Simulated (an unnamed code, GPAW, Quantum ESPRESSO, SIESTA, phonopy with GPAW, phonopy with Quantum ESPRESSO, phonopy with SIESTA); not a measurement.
# KSrH3 (Pm-3m): modes at Γ in several programs

Aim: the zone-centre modes of KSrH3 (Pm-3m) from the forces on displaced atoms, in more than one program.

Calculated with the unnamed code; DFT LDA, scalar-relativistic, plane waves, PAW (first level).

The structure was built from a prototype and need not be the compound's stable phase.

### Step 1. Set-up

It takes space group Pm-3m (No. 221, cubic). Conventional cell: a = 5.005 Å, b = 5.005 Å, c = 5.005 Å, α = 90.00°, β = 90.00°, γ = 90.00°. Nearest to K lie 12 H at 3.54 Å. Sr has 6 H at 2.50 Å nearest. Nearest to H lie 2 Sr at 2.50 Å. Farther neighbours are not listed.

### Step 2. A first look

A cheap run with smearing and empty bands tells whether the crystal has a gap, which sets the smearing width and the k meshes later on.

The input, input.yaml:

```yaml
crystal:
  lattice:
    - [5.0052, 0.0, 0.0]
    - [0.0, 5.0052, 0.0]
    - [0.0, 0.0, 5.0052]
  atoms:
    - { symbol: K, position: [0.0, 0.0, 0.0] }
    - { symbol: Sr, position: [0.5, 0.5, 0.5] }
    - { symbol: H, position: [0.5, 0.5, 0.0] }
    - { symbol: H, position: [0.5, 0.0, 0.5] }
    - { symbol: H, position: [0.0, 0.5, 0.5] }
kpoints:
  mp_grid: { grid: [4, 4, 4] }
hamiltonian:
  xc: lda
scf:
  occupations: { method: gaussian, width: 0.1 }
output:
  forces: true
  stress: true
  eigenvalues: true
```

Command:

```
$ dft run input.yaml --threads 2 --pin off --max-ram 5120MiB --backend cpu --events-out ev --progress --plain --runs-dir out
```

Numbers of over 12 decimals in the logs are rounded to 6 here.

The program printed:

```text
Engine: dft, aarch64-unknown-linux-gnu
Pseudopotentials: kind: paw
Pseudopotential: K, paw, valence charge 9, recommended cutoff 420 eV (normal), K.paw
Pseudopotential: Sr, paw, valence charge 10, recommended cutoff 420 eV (normal), Sr.paw
Pseudopotential: H, paw, valence charge 1, recommended cutoff 420 eV (normal), H.paw
Functional definition: SPW92
  exchange = slater_x
  correlation = pw_c
Crystal: 5 atoms, lattice volume = 125.390 Å³
Basis set: ecut = 420 eV, 2469 PW (Γ)
Bands: 16, of which v1, the nominal top of the filled ones, is band 11 counted from 1 (10 counted from 0)
Symmetry: 48 space group operations
Space group: Pm-3m (ITA 221), of the structure as read, at distance tolerance 5.0e-5 Å
k-points: 10 of 64
Non-local potential: K, projectors of the file, l = 0: 3, l = 1: 2, l = 2: 2
Non-local potential: Sr, projectors of the file, l = 0: 3, l = 1: 2, l = 2: 2
[...]
--- Forces (eV/Å), atoms counted from 1 ---
  atom   1  K     -0.00000000    -0.00000000     0.00000000
  atom   2  Sr    -0.00000000     0.00000000     0.00000000
  atom   3  H      0.00000000    -0.00000000     0.00000000
  atom   4  H     -0.00000000    -0.00000000     0.00000000
  atom   5  H      0.00000000    -0.00000000    -0.00000000
  max |Σ_I F_I| component: 6.90e-31 eV/Å
--- Stress (GPa, compression-positive) ---
       -3.465686       0.000000       0.000000
        0.000000      -3.465686      -0.000000
        0.000000      -0.000000      -3.465686
  P = ⅓ Tr σ = -3.4657 GPa (-34.657 kbar)
--- Band table (eV; the first three rows and the last of 10) ---
  k-point 0: bands = [... 7 lower, -12.5214, -1.7788, 0.1606, 0.1606, 6.4740, 6.4740, 6.4740, 6.6526, ... 1 higher]
  k-point 1: bands = [... 7 lower, -12.5212, -1.4418, 0.2025, 0.2295, 5.3231, 5.9172, 5.9172, 6.5088, ... 1 higher]
  k-point 2: bands = [... 7 lower, -12.5210, -0.9740, 0.0915, 0.3028, 5.2463, 5.6101, 5.6101, 5.9990, ... 1 higher]
  k-point 9: bands = [... 7 lower, -12.5374, 0.5966, 0.5966, 0.5966, 3.9643, 3.9643, 3.9644, 5.5109, ... 1 higher]
[key lines of the parts left out:]
SCF converged after 6 iterations
Free energy (F): -4988.675035 eV
Fermi energy:    1.844278 eV
```

Wall time 0.86 s (2 threads of Arm Neoverse V2, shared host); peak memory 0.3 GiB.

Numbers from this step:

- pressure: -3.466 GPa
- gap on the k-mesh: 2.495 eV
- volume per atom: 25.08 Å³

A gap of 2.5 eV opens on this mesh, so the crystal is taken as an insulator; the start stands at -3.5 GPa.

### Step 3. Relaxing the cell and atoms

Harmonic phonons need atoms free of forces, and the cell at zero pressure is wanted, so the reference level first brings cell and atoms to rest.

input.yaml, the sections that differ from step 2:

```yaml
kpoints:
  mp_grid: { grid: [6, 6, 6] }
scf:
  occupations: { method: gaussian, width: 0.02 }
output:
  forces: true
  stress: true
  eigenvalues: true
  write_density: true
  write_potential: true
  elf: true
  volumetric_format: npy
relax:
  adjacent_minimum: "off"
  f_tol: 0.005
  max_steps: 80
  cell: { stress_tol: 0.05 }
# crystal, hamiltonian: as in step 2
```

The program printed:

```text
[...]
Crystal: 5 atoms, lattice volume = 125.390 Å³
Basis set: ecut = 420 eV, 2469 PW (Γ)
Bands: 16, of which v1, the nominal top of the filled ones, is band 11 counted from 1 (10 counted from 0)
Symmetry: 48 space group operations
[...]
k-points: 20 of 216
[...]
SCF iter   1: F=—  HF=-4988.706575 eV  |F-HF|=—  |Δ(HF+E_count)|=         —  Δρ=8.76e-3  dr2=9.00e-2  ethr=1.77e-3  ⟨swp⟩=8.6  Hψ=2247  notcnv=0
[...]
SCF iter   6: F=-4988.675142 eV  HF=-4988.675142 eV  |F-HF|=5.93e-9  |Δ(HF+E_count)|=   2.80e-7  Δρ=2.46e-6  dr2=8.48e-9  ethr=4.55e-10  ⟨swp⟩=14.3  Hψ=2448  notcnv=0
SCF 1 converged in 6 iterations: F = -4988.675142 eV  dr2 = 8.48e-9
[...]
relax step   1: F+E_penalty+E_count = -4988.67514193 eV  Δ(F+E_penalty+E_count) = +0.000e0 eV  max|allowed force component| = 6.857e-30 eV/Å  Δτ_max = 0.0000 Å  P = -3.467 GPa  Ω = 125.390 Å³  (6 SCF iters, dr2 threshold 1.00e-7 eV, accepted)
[...]
relax step   2: F+E_penalty+E_count = -4988.96076211 eV  Δ(F+E_penalty+E_count) = -2.856e-1 eV  max|allowed force component| = 1.091e-29 eV/Å  Δτ_max = 0.0000 Å  P = -1.496 GPa  Ω = 108.144 Å³  energy of the carried Pulay correction = +4.476e-3 eV  (5 SCF iters, dr2 threshold 5.00e-7 eV, accepted)
[...]
relax step   4: F+E_penalty+E_count = -4988.99991350 eV  Δ(F+E_penalty+E_count) = -4.585e-3 eV  max|allowed force component| = 2.825e-30 eV/Å  Δτ_max = 0.0000 Å  P = -0.065 GPa  Ω = 100.909 Å³  energy of the carried Pulay correction = +6.558e-3 eV  (5 SCF iters, dr2 threshold 5.00e-7 eV, accepted)
[...]
relax step   6: F+E_penalty+E_count = -4988.99619090 eV  Δ(F+E_penalty+E_count) = +3.859e-3 eV  max|allowed force component| = 3.274e-30 eV/Å  Δτ_max = 0.0000 Å  P = -0.038 GPa  Ω = 100.641 Å³  stress off target by 3.76e-2 GPa  SCF on the basis re-selected at this cell (its energy is not comparable with the rows above)  (5 SCF iters)
basis re-selected at this cell: Δ(F+E_penalty+E_count) = +3.859e-3 eV, ΔP = -0.035 GPa vs the last step (what re-selecting the basis moved, of the pressure what is left beyond the Pulay correction that the steps carried, after the strain that the cell walked since its last selection, with what the two solves' SCF thresholds leave and, on support functions, any second-order correction that the steps lacked; it is no measure of the basis error at this ecutwfc). The dense FFT grid was sized anew with the basis: this SCF ran on 32×32×32 points, the steps before it on 36×36×36, so part of this shift can come from that change (see relax.cell in the input reference). [rest of the remark cut]
SCF converged after 5 iterations
Free energy (F): -4988.996191 eV
[...]
Internal energy: -4988.996191 eV  (E = F + TS)
E sigma→0 (E₀):  -4988.996191 eV
Fermi energy:    3.074326 eV
[...]
--- Stress (GPa, compression-positive) ---
       -0.037621       0.000000      -0.000000
        0.000000      -0.037621       0.000000
       -0.000000       0.000000      -0.037621
  P = ⅓ Tr σ = -0.0376 GPa (-0.376 kbar)
--- Band table (eV; the first three rows and the last of 20) ---
  k-point 0: bands = [... 7 lower, -10.9614, -0.9934, 1.0655, 1.0655, 8.1233, 8.1233, 8.1233, 8.7142, ... 1 higher]
  k-point 1: bands = [... 7 lower, -10.9619, -0.7901, 1.1125, 1.1609, 7.6172, 7.8021, 7.8021, 8.2400, ... 1 higher]
  k-point 2: bands = [... 7 lower, -10.9627, -0.3176, 1.2126, 1.2956, 6.9984, 7.3532, 7.3532, 7.5730, ... 1 higher]
  k-point 19: bands = [... 7 lower, -11.0021, 1.9154, 1.9154, 1.9154, 5.2532, 5.2532, 5.2532, 7.8890, ... 1 higher]
--- Relaxed structure (5 steps of the walk, 5 accepted, 1 SCFs on fresh bases) ---
  F+E_penalty+E_count = -4988.99619090 eV   max|allowed force component| = 3.274e-30 eV/Å   (the final SCF, on the basis selected at the relaxed cell)
  cell:  # Å, volume = 100.6411 Å³
    - [4.651487, 0, 0]
    - [0, 4.651487, 0.0]
    - [0, 0.0, 4.651487]
  atoms:
    - { symbol: K, position: [0, 0, 0] }
    - { symbol: Sr, position: [0.5, 0.5, 0.500000] }
    - { symbol: H, position: [0.5, 0.5, 0] }
    - { symbol: H, position: [0.5, 0, 0.500000] }
    - { symbol: H, position: [0, 0.5, 0.500000] }
```

Run time: 8.4 s. Hardware: 2 threads; peak memory 0.35 GiB.

The steps of the relaxation:

```tsv
step	energy less that of the first step (eV)	largest force component (eV/Å)	pressure (GPa)	volume (Å³)
1	0.0000	0.0000	-3.47	125.39
2	-0.2856	0.0000	-1.50	108.14
3	-0.3202	0.0000	0.68	97.95
4	-0.3248	0.0000	-0.07	100.91
5	-0.3249	0.0000	0.00	100.64
6*	-0.3210	0.0000	-0.04	100.64
```

Relaxation steps marked * repeat the geometry before them on a plane-wave basis chosen anew for their cell, so energy and pressure can jump there.

The run keeps the 48 symmetry operations that it works with, so distortions that break them were not tested.

```tsv
conventional cell, symmetrised	before	after	change
a (Å)	5.005	4.651	-7.1 %
b (Å)	5.005	4.651	-7.1 %
c (Å)	5.005	4.651	-7.1 %
volume (Å³/atom)	25.08	20.13	-19.7 %
```

The relaxed structure:

```xyz
5
Lattice="4.6515 0.0000 0.0000 0.0000 4.6515 0.0000 0.0000 0.0000 4.6515" Properties=species:S:1:pos:R:3 pbc="T T T"
K     0.0000    0.0000    0.0000
Sr    2.3257    2.3257    2.3257
H     2.3257    2.3257    0.0000
H     2.3257    0.0000    2.3257
H     0.0000    2.3257    2.3257
```

Worked out from the results:

```yaml
pressure: -0.03762 GPa
gap_on_the_k_mesh: 2.318 eV
volume_per_atom: 20.13 Å³
```

### Step 4. Relaxing the cell and atoms

The search is taken up again from its last cell.

Edit input.yaml of step 3 so:

```diff
@@ -2,5 +2,5 @@
   lattice:
-    - [5.0052, 0.0, 0.0]
-    - [0.0, 5.0052, 0.0]
-    - [0.0, 0.0, 5.0052]
+    - [4.6514873175, 0.0, 0.0]
+    - [0.0, 4.6514873175, 0.0]
+    - [0.0, 0.0, 4.6514873175]
   atoms:
```

The program printed:

```text
[...]
Crystal: 5 atoms, lattice volume = 100.641 Å³
Basis set: ecut = 420 eV, 1935 PW (Γ)
Bands: 16, of which v1, the nominal top of the filled ones, is band 11 counted from 1 (10 counted from 0)
Symmetry: 48 space group operations
[...]
k-points: 20 of 216
[...]
SCF iter   1: F=—  HF=-4989.029023 eV  |F-HF|=—  |Δ(HF+E_count)|=         —  Δρ=1.02e-2  dr2=9.12e-2  ethr=1.77e-3  ⟨swp⟩=7.7  Hψ=2189  notcnv=0
[...]
SCF iter   6: F=-4988.996191 eV  HF=-4988.996191 eV  |F-HF|=4.17e-10  |Δ(HF+E_count)|=   3.17e-8  Δρ=1.86e-6  dr2=2.13e-9  ethr=4.55e-10  ⟨swp⟩=14.2  Hψ=2575  notcnv=0
SCF 1 converged in 6 iterations: F = -4988.996191 eV  dr2 = 2.13e-9
[...]
relax step   1: F+E_penalty+E_count = -4988.99619090 eV  Δ(F+E_penalty+E_count) = +0.000e0 eV  max|allowed force component| = 1.668e-29 eV/Å  Δτ_max = 0.0000 Å  P = -0.038 GPa  Ω = 100.641 Å³  (6 SCF iters, dr2 threshold 1.00e-7 eV, accepted)
[...]
eigensolver tolerance schedule: the retry pair's looser diagonalisation over-reported the residual by 16742.02 of it (diagonalisation noise at an unbounded share of the residual, at the tolerance the schedule requests for it); recorded, not acted on — ethr = c·dr2/N_el stays at c = 1.0e-1
[...]
SCF 2 converged in 4 iterations: F = -4988.996191 eV  dr2 = 1.37e-11
relax step   2: F+E_penalty+E_count = -4988.99619090 eV  Δ(F+E_penalty+E_count) = -3.520e-10 eV  max|allowed force component| = 1.559e-29 eV/Å  Δτ_max = 0.0000 Å  P = -0.038 GPa  Ω = 100.641 Å³  stress off target by 3.76e-2 GPa  SCF on the basis re-selected at this cell (its energy is not comparable with the rows above)  (4 SCF iters)
basis re-selected at this cell: Δ(F+E_penalty+E_count) = -3.520e-10 eV, ΔP = +0.000 GPa vs the last step (what re-selecting the basis moved, of the pressure what is left beyond the Pulay correction that the steps carried, after the strain that the cell walked since its last selection, with what the two solves' SCF thresholds leave and, on support functions, any second-order correction that the steps lacked; it is no  [...]
SCF converged after 4 iterations
Free energy (F): -4988.996191 eV
[...]
Internal energy: -4988.996191 eV  (E = F + TS)
E sigma→0 (E₀):  -4988.996191 eV
Fermi energy:    3.074328 eV
[...]
--- Stress (GPa, compression-positive) ---
       -0.037620       0.000000       0.000000
        0.000000      -0.037620       0.000000
       -0.000000       0.000000      -0.037620
  P = ⅓ Tr σ = -0.0376 GPa (-0.376 kbar)
--- Band table (eV; the first three rows and the last of 20) ---
  k-point 0: bands = [... 7 lower, -10.9614, -0.9934, 1.0655, 1.0655, 8.1233, 8.1233, 8.1233, 8.7142, ... 1 higher]
  k-point 1: bands = [... 7 lower, -10.9619, -0.7901, 1.1125, 1.1609, 7.6172, 7.8021, 7.8021, 8.2400, ... 1 higher]
  k-point 2: bands = [... 7 lower, -10.9627, -0.3176, 1.2126, 1.2956, 6.9984, 7.3532, 7.3532, 7.5730, ... 1 higher]
  k-point 19: bands = [... 7 lower, -11.0021, 1.9154, 1.9154, 1.9154, 5.2532, 5.2532, 5.2532, 7.8890, ... 1 higher]
--- Relaxed structure (1 steps of the walk, 1 accepted, 1 SCFs on fresh bases) ---
[...]
cell:  # Å, volume = 100.6411 Å³
    - [4.6514873175, 0.0, 0.0]
    - [0.0, 4.6514873175, 0.0]
    - [0.0, 0.0, 4.6514873175]
  atoms:
    - { symbol: K, position: [0.0, 0.0, 0.0] }
    - { symbol: Sr, position: [0.5, 0.5, 0.5] }
    - { symbol: H, position: [0.5, 0.5, 0.0] }
    - { symbol: H, position: [0.5, 0.0, 0.5] }
    - { symbol: H, position: [0.0, 0.5, 0.5] }
```

Elapsed: 2.4 s, on 2 threads; peak memory 0.33 GiB.

Little changed from the start: no atom moved by 0.005 Å and no cell edge by 0.1 %.

### Step 5. Tight relaxation

Linear response wants forces and stress near zero, so the relaxation is tightened. Mesh or smearing change with it, which can move the cell a little.

input.yaml, the sections that differ from step 4:

```yaml
scf:
  occupations: { method: fixed }
output:
  forces: true
  stress: true
  eigenvalues: true
relax:
  adjacent_minimum: "off"
  f_tol: 0.001
  max_steps: 60
  cell: { stress_tol: 0.01 }
# crystal, kpoints, hamiltonian: as in step 4
```

The program printed:

```text
[...]
Crystal: 5 atoms, lattice volume = 100.641 Å³
Basis set: ecut = 420 eV, 1935 PW (Γ)
Bands: 16, of which v1, the nominal top of the filled ones, is band 11 counted from 1 (10 counted from 0)
Symmetry: 48 space group operations
[...]
k-points: 20 of 216
[...]
SCF iter   1: F=—  HF=-4989.029222 eV  |F-HF|=—  |Δ(HF+E_count)|=         —  Δρ=1.02e-2  dr2=9.04e-2  ethr=1.77e-3  ⟨swp⟩=5.0  Hψ=1622  notcnv=0  defer=34
[...]
SCF iter   6: F=-4988.996191 eV  HF=-4988.996191 eV  |F-HF|=9.06e-10  |Δ(HF+E_count)|=   7.26e-8  Δρ=1.65e-6  dr2=1.86e-9  ethr=4.55e-10  ⟨swp⟩=12.2  Hψ=2190  notcnv=0
SCF 1 converged in 6 iterations: F = -4988.996191 eV  dr2 = 1.86e-9
[...]
relax step   1: F+E_penalty+E_count = -4988.99619090 eV  Δ(F+E_penalty+E_count) = +0.000e0 eV  max|allowed force component| = 2.557e-30 eV/Å  Δτ_max = 0.0000 Å  P = -0.038 GPa  Ω = 100.641 Å³  (6 SCF iters, dr2 threshold 1.00e-7 eV, accepted)
[...]
relax step   2: F+E_penalty+E_count = -4988.99625568 eV  Δ(F+E_penalty+E_count) = -6.478e-5 eV  max|allowed force component| = 2.074e-30 eV/Å  Δτ_max = 0.0000 Å  P = -0.003 GPa  Ω = 100.495 Å³  energy of the carried Pulay correction = +4.634e-5 eV  (4 SCF iters, dr2 threshold 3.54e-9 eV, accepted)
[...]
relax step   3: F+E_penalty+E_count = -4988.99618228 eV  Δ(F+E_penalty+E_count) = +7.340e-5 eV  max|allowed force component| = 1.282e-30 eV/Å  Δτ_max = 0.0000 Å  P = -0.003 GPa  Ω = 100.495 Å³  stress off target by 3.07e-3 GPa  SCF on the basis re-selected at this cell (its energy is not comparable with the rows above)  (5 SCF iters)
[...]
SCF converged after 5 iterations
Free energy (F): -4988.996182 eV
[...]
Internal energy: -4988.996182 eV  (E = F + TS)
E sigma→0 (E₀):  -4988.996182 eV
Fermi energy:    1.925550 eV
[...]
--- Stress (GPa, compression-positive) ---
       -0.003074       0.000000       0.000000
        0.000000      -0.003074       0.000000
        0.000000       0.000000      -0.003074
  P = ⅓ Tr σ = -0.0031 GPa (-0.031 kbar)
--- Band table (eV; the first three rows and the last of 20) ---
  k-point 0: bands = [... 7 lower, -10.9503, -0.9872, 1.0721, 1.0721, 8.1351, 8.1351, 8.1351, 8.7295, ... 1 higher]
  k-point 1: bands = [... 7 lower, -10.9508, -0.7835, 1.1193, 1.1681, 7.6316, 7.8141, 7.8141, 8.2520, ... 1 higher]
  k-point 2: bands = [... 7 lower, -10.9516, -0.3105, 1.2195, 1.3042, 7.0119, 7.3648, 7.3648, 7.5826, ... 1 higher]
  k-point 19: bands = [... 7 lower, -10.9912, 1.9255, 1.9255, 1.9255, 5.2627, 5.2627, 5.2627, 7.9067, ... 1 higher]
--- Relaxed structure (2 steps of the walk, 2 accepted, 1 SCFs on fresh bases) ---
[...]
cell:  # Å, volume = 100.4946 Å³
    - [4.649229, 0, 0]
    - [0, 4.649229, 0.0]
    - [0, 0.0, 4.649229]
  atoms:
    - { symbol: K, position: [0, 0, 0] }
    - { symbol: Sr, position: [0.5, 0.5, 0.5] }
    - { symbol: H, position: [0.5, 0.5, 0] }
    - { symbol: H, position: [0.5, 0, 0.5] }
    - { symbol: H, position: [0, 0.5, 0.5] }
```

Run time: 3.2 s. Hardware: 2 threads; peak memory 0.32 GiB; 6 s of CPU time.

Little changed from the start: no atom moved by 0.005 Å and no cell edge by 0.1 %.

Numbers from this step:

```yaml
pressure: -0.003074 GPa
gap_on_the_k_mesh: 2.316 eV
volume_per_atom: 20.10 Å³
```

The pressure is down to 0.003 GPa, small enough for phonons.

(Part 1 of 4 ends here.)

[Host names and launcher messages were left out of these logs when they were recorded.]

[Logs are printed without paths, hosts, clocks, repeated set-up lines and the standing remarks that a program may print on its own settings, such as how far it seeks lower states.]

[Hosts, paths, dates, database ids (printed as entryN), source tags and the programs' standing remarks are cut or masked in the printed files.]

[This study's Quantum ESPRESSO runs used version 7.5.]
